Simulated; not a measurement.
# SiC (P6_3mc): converging the G0W0 gap

How do accuracy and time trade against each other in G0W0 on SiC (P6_3mc)?

Method: G0W0 on r2SCAN, plane waves, PAW.

### Step 1. Starting point

It takes space group P6_3mc (No. 186, hexagonal). Conventional cell: a = 3.079 Å, b = 3.079 Å, c = 20.146 Å, α = 90.00°, β = 90.00°, γ = 120.00°. Nearest to Si lie 4 C at 1.88 to 1.89 Å. Si has 4 C at 1.88 to 1.89 Å nearest. Nearest to C lie 4 Si at 1.88 to 1.89 Å. C has 4 Si at 1.88 to 1.89 Å nearest. Farther neighbours are not listed.

The cell and positions come from the Crystallography Open Database and are kept as given unless a step says otherwise. The default PAW set here is soft_2. Its files were made with PBE.

### Step 2. 149 empty bands, screening to 54 eV

G0W0 replaces the xc potential by the self-energy, built once from these orbitals. Only a window of levels is corrected, while the sums run over the empty bands that the input names.

input.yaml

```yaml
crystal:
  lattice:
    - [3.079, 0.0, 0.0]
    - [-1.5395, 2.6664922183, 0.0]
    - [0.0, 0.0, 20.146]
  atoms:
    - { symbol: Si, position: [0.3333333333, 0.6666666667, 0.25] }
    - { symbol: Si, position: [0.6666666667, 0.3333333333, 0.75] }
    - { symbol: Si, position: [0.3333333333, 0.6666666667, 0.625] }
    - { symbol: Si, position: [0.6666666667, 0.3333333333, 0.125] }
    - { symbol: Si, position: [0.0, 0.0, 0.0] }
    - { symbol: Si, position: [0.0, 0.0, 0.5] }
    - { symbol: Si, position: [0.3333333333, 0.6666666667, 0.875] }
    - { symbol: Si, position: [0.6666666667, 0.3333333333, 0.375] }
    - { symbol: C, position: [0.3333333333, 0.6666666667, 0.969] }
    - { symbol: C, position: [0.6666666667, 0.3333333333, 0.469] }
    - { symbol: C, position: [0.0, 0.0, 0.094] }
    - { symbol: C, position: [0.0, 0.0, 0.594] }
    - { symbol: C, position: [0.3333333333, 0.6666666667, 0.344] }
    - { symbol: C, position: [0.6666666667, 0.3333333333, 0.844] }
    - { symbol: C, position: [0.3333333333, 0.6666666667, 0.719] }
    - { symbol: C, position: [0.6666666667, 0.3333333333, 0.219] }
kpoints:
  mp_grid: { grid: [6, 6, 2] }
hamiltonian:
  xc: r2scan
scf:
  occupations: { method: fixed }
gw:
  n_empty_bands: 149
  ecut_chi: 54
  qp_bands: [v4, c4]
  qp_kpoints: band_edges
  screening: { model: contour_deformation }
```

Run with:

```
$ dft run input.yaml --threads 3 --pin off --max-ram 92160MiB --backend cuda --events-out ev --progress --plain --runs-dir out --devices 1 --max-vram 13GiB  # rebuilt from the run's record
```

Numbers of over 12 decimals in the logs are rounded to 6 here.

Output:

```text
GPUs: using 1 of 1 available (devices: 1).
Engine: dft, x86_64-unknown-linux-gnu
Pseudopotentials: kind: paw
Pseudopotential: Si, paw, valence charge 4, recommended cutoff 500 eV (meta_gga), Si.paw
Pseudopotential: C, paw, valence charge 4, recommended cutoff 500 eV (meta_gga), C.paw
Functional definition: r2SCAN
  parameter k0 = 0.174
  parameter k1 = 0.065
  parameter a1 = 4.9479
  exchange = r2scan_x(k0 = k0, k1 = k1, a1 = a1)
  correlation = r2scan_c
device memory: the entry about to start is reckoned to put 3.2 GiB on a device that reports 51.7 GiB free (of which the cap on the GPU budget leaves the run 13.0 GiB)
GPU FFT provider: cuFFT
GPU libraries: cuBLAS 13.8.2, cuFFT 12.4.0, cuSOLVER 12.3.4
Crystal: 16 atoms, lattice volume = 165.401 Å³
Basis set: ecut = 500 eV, 4225 PW (Γ), exchange–correlation on 96×96×600 points (64 copies of the dense FFT grid, shifted against one another)
Bands: 48, of which v1, the nominal top of the filled ones, is band 32 counted from 1 (31 counted from 0)
Symmetry: 12 space group operations
Space group: P63mc (ITA 186), of the structure as read, at distance tolerance 5.5e-5 Å
k-points: 14 of 72
Non-local potential: Si, projectors of the file, l = 0: 2, l = 1: 2, l = 2: 2
Non-local potential: C, projectors of the file, l = 0: 2, l = 1: 2, l = 2: 1
PAW form: soft (Blöchl's): semilocal exchange-correlation on the pseudo side does not see the compensation charge
PAW frozen core: Si, regenerated for the run's functional (the file was generated under x = pbe(κ = 0.804, μ = 0.219515), c = pbe(β = 0.066725))
PAW frozen core: C, regenerated for the run's functional (the file was generated under x = pbe(κ = 0.804, μ = 0.219515), c = pbe(β = 0.066725))
PAW one-centre angular grid: Si, 302 points (default); XC on 160 Gauss nodes
PAW one-centre angular grid: C, 302 points (default); XC on 239 of its mesh's 2573 points in the sphere
Initial density: superposition of atomic densities (neutral atoms: chi_scale 0, normalization atom), corrected by the library's trained network
Initial wavefunctions: pseudopotential atomic-orbital guess
GPU buffer pool allocated for 86400 grid points (all kernels)
GPU transforms: local potential and band sums: pruned to the plane-wave sphere, on 24×24×150
Functional: x = r2scan, c = r2scan; τ floored in thin density (d = 2e-4 eV/Å³)
SCF iter   1: F=—  HF=-7130.277089 eV  |F-HF|=—  |Δ(HF+E_count)|=         —  Δρ=5.90e-3  dr2=4.04e-2  dr2_τ=1.56e0  ethr=1.77e-3  ⟨swp⟩=5.0  Hψ=2658  notcnv=0  defer=188
preconditioner: auto → none  [insulator: Δε(μ)=2.083 eV  Ē_g=12.841 eV  n_scr=14 (ndim 8)  ℏωp=23.1 eV  f_vac=0.000  ε∞_Penn≈4.2]
SCF iter   2: F=—  HF=-7130.633378 eV  |F-HF|=—  |Δ(HF+E_count)|=   3.56e-1  Δρ=4.08e-3  dr2=1.52e-2  dr2_τ=3.43e-4  ethr=6.32e-5  ⟨swp⟩=3.0  Hψ=1291  notcnv=0  defer=196
SCF iter   3: F=—  HF=-7130.640276 eV  |F-HF|=—  |Δ(HF+E_count)|=   6.90e-3  Δρ=1.73e-3  dr2=3.41e-2  dr2_τ=4.35e-4  ethr=2.38e-5  ⟨swp⟩=3.4  Hψ=1097  notcnv=0  defer=196
SCF iter   4: F=—  HF=-7130.633703 eV  |F-HF|=—  |Δ(HF+E_count)|=   6.57e-3  Δρ=5.66e-4  dr2=2.09e-3  dr2_τ=3.86e-5  ethr=2.38e-5  ⟨swp⟩=3.3  Hψ=969  notcnv=0  defer=196
SCF iter   5: F=—  HF=-7130.633320 eV  |F-HF|=—  |Δ(HF+E_count)|=   3.83e-4  Δρ=1.72e-4  dr2=5.27e-5  dr2_τ=3.83e-6  ethr=3.26e-6  ⟨swp⟩=2.4  Hψ=947  notcnv=0  defer=196
SCF iter   6: F=—  HF=-7130.633317 eV  |F-HF|=—  |Δ(HF+E_count)|=   2.80e-6  Δρ=5.30e-5  dr2=2.52e-6  dr2_τ=1.44e-7  ethr=8.23e-8  ⟨swp⟩=2.1  Hψ=971  notcnv=0  defer=164
SCF iter   7: F=—  HF=-7130.633318 eV  |F-HF|=—  |Δ(HF+E_count)|=   9.12e-7  Δρ=1.94e-5  dr2=7.56e-7  dr2_τ=3.22e-8  ethr=3.93e-9  ⟨swp⟩=2.0  Hψ=914  notcnv=0  defer=165
SCF iter   8: F=-7130.633318 eV  HF=-7130.633318 eV  |F-HF|=4.39e-8  |Δ(HF+E_count)|=   9.50e-8  Δρ=6.05e-6  dr2=8.15e-8  dr2_τ=1.42e-9  ethr=1.56e-10  ⟨swp⟩=12.4  Hψ=3735  notcnv=0
SCF 1 converged in 8 iterations: F = -7130.633318 eV  dr2 = 8.15e-8
  greatest PAW one-centre occupation: 0.659 electrons in one spin orbital (limit 2), on the C atom at site 13 (counted from 0), in its partial waves of l = 0
device memory: the entry about to start is reckoned to put 3.8 GiB (of the 3.9 GiB reckoned in all, the device holds 0.1 GiB already) on a device that reports 51.4 GiB free (of which the cap on the GPU budget leaves the run 12.9 GiB)
NSCF: frozen V_eff on 14 k-points
the band table was solved once the SCF had ended and its energy, with any forces and stress, was formed, with the checks that follow a solve (2897 applications of the Hamiltonian). They found nothing against the state; the energy, forces and stress were not computed again (output.eigenvalues in the input reference)
device memory: the entry about to start is reckoned to put 3.1 GiB on a device that reports 51.4 GiB free (of which the cap on the GPU budget leaves the run 13.0 GiB)
NSCF: frozen V_eff on 14 k-points
G₀W₀ screening: q 1/14
[... further progress lines ...]
SCF converged after 8 iterations
Free energy (F): -7130.633318 eV
Harris-Foulkes:  -7130.633318 eV  (|F-HF|=4.39e-8)
Internal energy: -7130.633318 eV  (E = F + TS)
E sigma→0 (E₀):  -7130.633318 eV
Fermi energy:    9.404770 eV
--- Per-component energies (eV) ---
  E_band       = 204.432323
  E_kinetic    = 1088.444907
  E_local      = -830.545000  (includes V_loc(G=0)·N_el)
  E_nonlocal   = 402.807898
  E_hartree    = 260.725784
  E_xc         = -810.877981
  E_vxc        = -949.127346  (∫ρ·V_xc dr)
  E_paw        = -4962.341566  (= ΣΔE_a)
  E_vpaw       = -73.151746  (= ΣTr[D̂ρ^β])
  E_aug_tail   = 0.000066  (compensation charges beyond the density's cutoff)
  E_vtau       = 44.550296  (kinetic-family band-sum trace: ∫τ·v_τ [+ j·A + Jᵃ·Aᵃ] dr)
  E_ewald      = -2278.037772
  E_core_change = -0.809654  (= ΣΔE_core)
  E_smearing   = -0.000000  (= −TS)
  E_closure    = 0.000000  (closes the sum)
  Σ components = -7130.633318   (vs F -7130.633318, Δ=0.00e0)
--- Band table (eV; the first three rows and the last of 14) ---
  k-point 0: bands = [... 28 lower, 9.2203, 9.4021, 9.4021, 9.4048, 15.1843, 15.2496, 15.5843, 15.8485, ... 12 higher]
  k-point 1: bands = [... 28 lower, 9.3456, 9.3456, 9.3456, 9.3456, 15.2123, 15.2123, 15.6923, 15.6923, ... 12 higher]
  k-point 2: bands = [... 28 lower, 8.8191, 8.8608, 9.1051, 9.1583, 14.6552, 14.8882, 14.9097, 15.3915, ... 12 higher]
  k-point 13: bands = [... 28 lower, 6.7008, 6.7008, 7.3193, 7.3193, 13.4352, 13.4352, 13.8145, 13.8145, ... 12 higher]
--- G₀W₀: contour deformation, 6 samples at zero and on the imaginary axis and 1 off it, 72 q-points, 149 empty bands' worth ---
  eigenvalues of the whole cell's RPA ε∞ on this k-mesh (on a slab, of 1 + 4πα/V) = 6.3336, 6.4914, 6.4914; static W/v taken at q = 0 is 0.152727
  bands read: the sum over 181 bands ends inside a degenerate multiplet in 9 slots, whose members it reads at an even weight; the widest, k=1: bands 181 to 184 (counted from 1) at 1/4 each
  gw.qp_kpoints: band_edges: 10 of 14 stored k-points solved, in 1 pass; an edge of the gap read off the rows below is read off those points alone
    valence top: of the k-points left out ik 8 came nearest to being solved in a further pass, in band 32 (counted from 1, as in the quasiparticle table): it holds the edge there only if its correction is more favourable than any solved in that band by at least 0.620 eV; those differ by 0.230 eV
    conduction bottom: of the k-points left out ik 10 came nearest to being solved in a further pass, in band 33 (counted from 1, as in the quasiparticle table): it holds the edge there only if its correction is more favourable than any solved in that band by at least 1.288 eV; those differ by 0.275 eV
    ik  band        ε_KS         Σx   Σc(E_QP)       V_xc       Z   E_QP_lin       E_QP  E_QP is
     0    29      9.2203   -18.4159     2.7590   -15.8763  0.8084     9.4394     9.4397  root
     0    30      9.4021   -18.3933     2.7266   -15.9060  0.8092     9.6410     9.6415  root
     0    31      9.4021   -18.3933     2.7266   -15.9060  0.8092     9.6410     9.6415  root
     0    32      9.4048   -18.2624     2.6431   -15.8670  0.8101     9.6522     9.6525  root
     0    33     15.1843    -8.9811    -4.2018   -13.9787  0.8197    15.9847    15.9800  root
     0    34     15.2496    -8.9288    -4.2179   -13.9398  0.8193    16.0475    16.0428  root
     0    35     15.5843    -8.9169    -4.2614   -13.9835  0.8181    16.3946    16.3895  root
     0    36     15.8485    -8.7899    -4.3330   -13.9269  0.8159    16.6578    16.6524  root
     1    29      9.3456   -18.3989     2.7365   -15.8950  0.8089     9.5780     9.5784  root
     1    30      9.3456   -18.3989     2.7365   -15.8950  0.8089     9.5780     9.5784  root
     1    31      9.3456   -18.3989     2.7365   -15.8950  0.8089     9.5780     9.5784  root
     1    32      9.3456   -18.3989     2.7365   -15.8950  0.8089     9.5780     9.5784  root
     1    33     15.2123    -8.9611    -4.2081   -13.9641  0.8195    16.0119    16.0072  root
     1    34     15.2123    -8.9611    -4.2081   -13.9641  0.8195    16.0119    16.0072  root
     1    35     15.6923    -8.8579    -4.2894   -13.9509  0.8173    16.5011    16.4959  root
     1    36     15.6923    -8.8579    -4.2894   -13.9509  0.8173    16.5011    16.4959  root
     2    29      8.8191   -18.4796     2.8297   -15.8272  0.8066     8.9963     8.9965  root
     2    30      8.8608   -18.4798     2.8282   -15.8302  0.8068     9.0392     9.0394  root
     2    31      9.1051   -18.3121     2.6985   -15.8271  0.8087     9.3182     9.3186  root
     2    32      9.1583   -18.5208     2.7768   -15.9624  0.8081     9.3765     9.3768  root
     2    33     14.6552    -7.2146    -4.1288   -12.0164  0.8226    15.3315    15.3282  root
     2    34     14.8882    -7.3464    -4.1614   -12.1960  0.8219    15.5800    15.5763  root
     2    35     14.9097    -7.3685    -4.1566   -12.2121  0.8211    15.6004    15.5967  root
     2    36     15.3915    -7.4166    -4.2329   -12.3562  0.8192    16.1023    16.0982  root
[...]
13    29      6.7008   -18.1658     3.1522   -14.9719  0.7949     6.6591     6.6591  root
    13    30      6.7008   -18.1658     3.1522   -14.9719  0.7949     6.6591     6.6591  root
    13    31      7.3193   -18.5085     3.0836   -15.4621  0.7988     7.3565     7.3565  root
    13    32      7.3193   -18.5085     3.0836   -15.4621  0.7988     7.3565     7.3565  root
    13    33     13.4352    -6.8567    -3.7947   -11.2466  0.8280    14.0327    14.0304  root
    13    34     13.4352    -6.8567    -3.7947   -11.2466  0.8280    14.0327    14.0304  root
    13    35     13.8145    -7.1511    -3.8904   -11.6791  0.8264    14.4548    14.4521  root
    13    36     13.8145    -7.1511    -3.8904   -11.6791  0.8264    14.4548    14.4521  root
```

Wall time 39 s (1 × NVIDIA H100 80GB HBM3 (shared by 6 runs) with 3 threads of AMD EPYC 7R13 (Zen 3), shared host); peak memory 1.6 GiB.

This step gave:

```
bands summed                                 : 181
RPA ε∞ on this mesh (eigenvalues)            : 6.334, 6.491, 6.491
plane waves in the screening matrix          : 139
q-points in the mesh                         : 72
G0W0 gap on the mesh                         : 2.409 eV
k of the valence top                         : 0, 0, 0
k of the conduction bottom                   : 0, -0.5, 0
starting gap on the mesh                     : 2.136 eV
Z at the valence top                         : 0.8101
Z at the conduction bottom                   : 0.8308
least direct G0W0 gap on the computed points : 3.680 eV
```

The gap on the mesh goes from 2.14 eV to 2.41 eV, a correction of +0.27 eV. Between the two edge states, bare exchange in place of the xc potential would open the gap by 6.44 eV, and correlation takes back 6.16 eV.

### Step 3. 421 empty bands, screening to 108 eV

Bands and screening cutoff are moved together, since each hides the error of the other.

Changes to input.yaml since step 2:

```diff
@@ -29,4 +29,4 @@
 gw:
-  n_empty_bands: 149
-  ecut_chi: 54
+  n_empty_bands: 421
+  ecut_chi: 108
   qp_bands: [v4, c4]
```

Output:

```text
GPUs: using 1 of 1 available (devices: 1).
[...]
GPU FFT provider: cuFFT
GPU libraries: cuBLAS 13.8.2, cuFFT 12.4.0, cuSOLVER 12.3.4
Crystal: 16 atoms, lattice volume = 165.401 Å³
Basis set: ecut = 500 eV, 4225 PW (Γ), exchange–correlation on 96×96×600 points (64 copies of the dense FFT grid, shifted against one another)
Bands: 48, of which v1, the nominal top of the filled ones, is band 32 counted from 1 (31 counted from 0)
Symmetry: 12 space group operations
[...]
k-points: 14 of 72
[...]
GPU buffer pool allocated for 86400 grid points (all kernels)
[...]
SCF iter   1: F=—  HF=-7130.277089 eV  |F-HF|=—  |Δ(HF+E_count)|=         —  Δρ=5.90e-3  dr2=4.04e-2  dr2_τ=1.56e0  ethr=1.77e-3  ⟨swp⟩=5.0  Hψ=2658  notcnv=0  defer=188
[...]
SCF iter   8: F=-7130.633318 eV  HF=-7130.633318 eV  |F-HF|=4.39e-8  |Δ(HF+E_count)|=   9.50e-8  Δρ=6.05e-6  dr2=8.15e-8  dr2_τ=1.42e-9  ethr=1.56e-10  ⟨swp⟩=12.4  Hψ=3735  notcnv=0
SCF 1 converged in 8 iterations: F = -7130.633318 eV  dr2 = 8.15e-8
[...]
NSCF: frozen V_eff on 14 k-points
[...]
G₀W₀ screening: q 1/14
[... further progress lines ...]
SCF converged after 8 iterations
Free energy (F): -7130.633318 eV
[...]
Internal energy: -7130.633318 eV  (E = F + TS)
E sigma→0 (E₀):  -7130.633318 eV
Fermi energy:    9.404770 eV
[...]
--- Band table (eV; the first three rows and the last of 14) ---
  k-point 0: bands = [... 28 lower, 9.2203, 9.4021, 9.4021, 9.4048, 15.1843, 15.2496, 15.5843, 15.8485, ... 12 higher]
  k-point 1: bands = [... 28 lower, 9.3456, 9.3456, 9.3456, 9.3456, 15.2123, 15.2123, 15.6923, 15.6923, ... 12 higher]
  k-point 2: bands = [... 28 lower, 8.8191, 8.8608, 9.1051, 9.1583, 14.6552, 14.8882, 14.9097, 15.3915, ... 12 higher]
  k-point 13: bands = [... 28 lower, 6.7008, 6.7008, 7.3193, 7.3193, 13.4352, 13.4352, 13.8145, 13.8145, ... 12 higher]
[...]
0    29      9.2203   -18.4159     2.2114   -15.8763  0.8017     8.8913     8.8920  root
     0    30      9.4021   -18.3933     2.1702   -15.9060  0.8024     9.0844     9.0850  root
     0    31      9.4021   -18.3933     2.1702   -15.9060  0.8024     9.0844     9.0850  root
     0    32      9.4048   -18.2624     2.0858   -15.8670  0.8032     9.0946     9.0952  root
     0    33     15.1843    -8.9811    -4.5828   -13.9787  0.8138    15.6003    15.5990  root
     0    34     15.2496    -8.9288    -4.5984   -13.9398  0.8134    15.6634    15.6622  root
     0    35     15.5843    -8.9169    -4.6461   -13.9835  0.8122    16.0062    16.0049  root
     0    36     15.8485    -8.7899    -4.7161   -13.9269  0.8101    16.2707    16.2693  root
[...]
13    33     13.4352    -6.8567    -4.1360   -11.2466  0.8246    13.6895    13.6891  root
    13    34     13.4352    -6.8567    -4.1360   -11.2466  0.8246    13.6895    13.6891  root
    13    35     13.8145    -7.1511    -4.2411   -11.6791  0.8227    14.1020    14.1014  root
    13    36     13.8145    -7.1511    -4.2411   -11.6791  0.8227    14.1020    14.1014  root
```

Elapsed: 57 s, on 1 × NVIDIA H100 80GB HBM3 (shared by 6 runs) with 3 threads; peak memory 2.3 GiB.

This step gave:

```
bands summed                                 : 453
RPA ε∞ on this mesh (eigenvalues)            : 6.164, 6.320, 6.320
plane waves in the screening matrix          : 437
q-points in the mesh                         : 72
G0W0 gap on the mesh                         : 2.668 eV
k of the valence top                         : 0, 0, 0
k of the conduction bottom                   : 0, -0.5, 0
starting gap on the mesh                     : 2.136 eV
Z at the valence top                         : 0.8032
Z at the conduction bottom                   : 0.8273
least direct G0W0 gap on the computed points : 3.894 eV
```

Against the run with 6×6×2 mesh, 149 empty bands, screening to 54 eV, the gap moves by +0.26 eV.

### Step 4. 907 empty bands, screening to 180 eV

Changes to input.yaml since step 3:

```diff
@@ -29,4 +29,4 @@
 gw:
-  n_empty_bands: 421
-  ecut_chi: 108
+  n_empty_bands: 907
+  ecut_chi: 180.0
   qp_bands: [v4, c4]
```

Output:

```text
GPUs: using 1 of 1 available (devices: 1).
[...]
GPU FFT provider: cuFFT
GPU libraries: cuBLAS 13.8.2, cuFFT 12.4.0, cuSOLVER 12.3.4
Crystal: 16 atoms, lattice volume = 165.401 Å³
Basis set: ecut = 500 eV, 4225 PW (Γ), exchange–correlation on 96×96×600 points (64 copies of the dense FFT grid, shifted against one another)
Bands: 48, of which v1, the nominal top of the filled ones, is band 32 counted from 1 (31 counted from 0)
[...]
0    36     15.8485    -8.7899    -4.9044   -13.9269  0.8089    16.0814    16.0810  root
[...]
13    33     13.4352    -6.8567    -4.2710   -11.2466  0.8239    13.5542    13.5541  root
    13    34     13.4352    -6.8567    -4.2710   -11.2466  0.8239    13.5542    13.5541  root
    13    35     13.8145    -7.1511    -4.3837   -11.6791  0.8218    13.9589    13.9588  root
    13    36     13.8145    -7.1511    -4.3837   -11.6791  0.8218    13.9589    13.9588  root
[key lines of the parts left out:]
SCF converged after 8 iterations
Free energy (F): -7130.633318 eV
Fermi energy:    9.404770 eV
```

The job ended after 2.9 min (1 × NVIDIA H100 80GB HBM3 (shared by 6 runs) with 3 threads; peak memory 4.2 GiB).

Numbers from this step:

```yaml
bands_summed: 939
rpa_eps_infinity_on_this_mesh_eigenvalues: 6.158, 6.313, 6.313
plane_waves_in_the_screening_matrix: 927
g0w0_gap_on_the_mesh: 2.814 eV
k_of_the_valence_top: 0, 0, 0
k_of_the_conduction_bottom: 0, -0.5, 0
starting_gap_on_the_mesh: 2.136 eV
least_direct_g0w0_gap_on_the_computed_points: 4.019 eV
```

Against the run with 6×6×2 mesh, 421 empty bands, screening to 108 eV, the gap moves by +0.15 eV.

[end of part 1 of 2]

[Paths, hosts, dates, memory and timing lines, banners, echoed tables and standing remarks are left out of the program output.]

[Logs are printed without paths, hosts, clocks, repeated set-up lines and the standing remarks that a program may print on its own settings, such as how far it seeks lower states.]

[Runs of the session that timed out or met a known fault of the program may be left out.]

[Cells called generated may have been cut or substituted from an entry of the Crystallography Open Database or the Materials Project.]

[Hosts, paths, dates, database ids (printed as entryN), source tags and the programs' standing remarks are cut or masked in the printed files.]
